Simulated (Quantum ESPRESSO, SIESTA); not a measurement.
## rocksalt TaN: pressure against volume, fitted and tested on a withheld row

System: rocksalt TaN, 1 Ta and 1 N in the cell, space group Fm-3m.

Method: Kohn-Sham DFT, PBEsol, GBRV 1.5 ultrasoft pseudopotentials, plane waves (Quantum ESPRESSO 7.5). Settings shared by all rows: setting pp gbrv-pbesol-1.5, setting xc PBEsol, setting ecut 50, setting ecutrho 300, setting stress on, setting alpha 0.3, setting mix plain, setting width 0.1, setting sym 1, setting ε 1.00e-8, setting k (12, 12, 12), 12×12×12 k-mesh.

Each row is one run; the cell is scaled evenly and the fractional positions agree within 0.0002.

The table, with one value held back (times on 2 MPI ranks of Arm Neoverse V1, shared host):

```
volume (Å³/atom)  pressure (GPa)   time
          9.9303           21.33  8.2 s
          10.146           12.06  9.8 s
          10.362            3.80   14 s
          10.578           -3.60   11 s
          10.794               ?   16 s
           11.01          -16.14   16 s
          11.226          -21.42   11 s
          11.441          -26.12   16 s
          11.657          -30.33   12 s
```

Q: What pressure should the row at volume = 10.794 Å³/atom hold? Fit a suitable law to the other rows.

**Law.** The bulk modulus is B = −dP/d ln V, and it changes with volume, so the pressure is fitted as a parabola in u = ln(V/10.794). In symbols, P = c0 + c1 u + c2 u², with pressure in GPa.

**Fit.** Least squares on 8 rows gives c0 = -10.2397, c1 = -316.132 and c2 = 732.089.

```csv
volume (Å³/atom),u,computed,fit,computed − fit
9.9303,-0.0834,21.33,21.218,0.112
10.146,-0.061911,12.06,12.138,-0.078
10.362,-0.040845,3.80,3.894,-0.094
10.578,-0.020214,-3.60,-3.550,-0.050
11.01,0.019814,-16.14,-16.216,0.076
11.226,0.039242,-21.42,-21.518,0.098
11.441,0.058213,-26.12,-26.162,0.042
11.657,0.076916,-30.33,-30.224,-0.106
```

At V = 10.794, where u = 0, the slope gives B = −dP/d ln V = 316 GPa. The fit crosses zero pressure at u = -0.0303, V = 10.47 Å³/atom.

**Prediction.** At volume = 10.794 Å³/atom, u = 0, so the law predicts -10.240 GPa. The computed value is -10.23 GPa, 0.010 above the prediction (0.1 % of it). The row lies between fitted rows, so this is an interpolation. The miss is smaller than the rms residual of the fit, 0.085.

[Logs are printed without paths, hosts, clocks, repeated set-up lines and the standing remarks that a program may print on its own settings, such as how far it seeks lower states.]

[Hosts, paths, dates, database ids (printed as entryN), source tags and the programs' standing remarks are cut or masked in the printed files.]
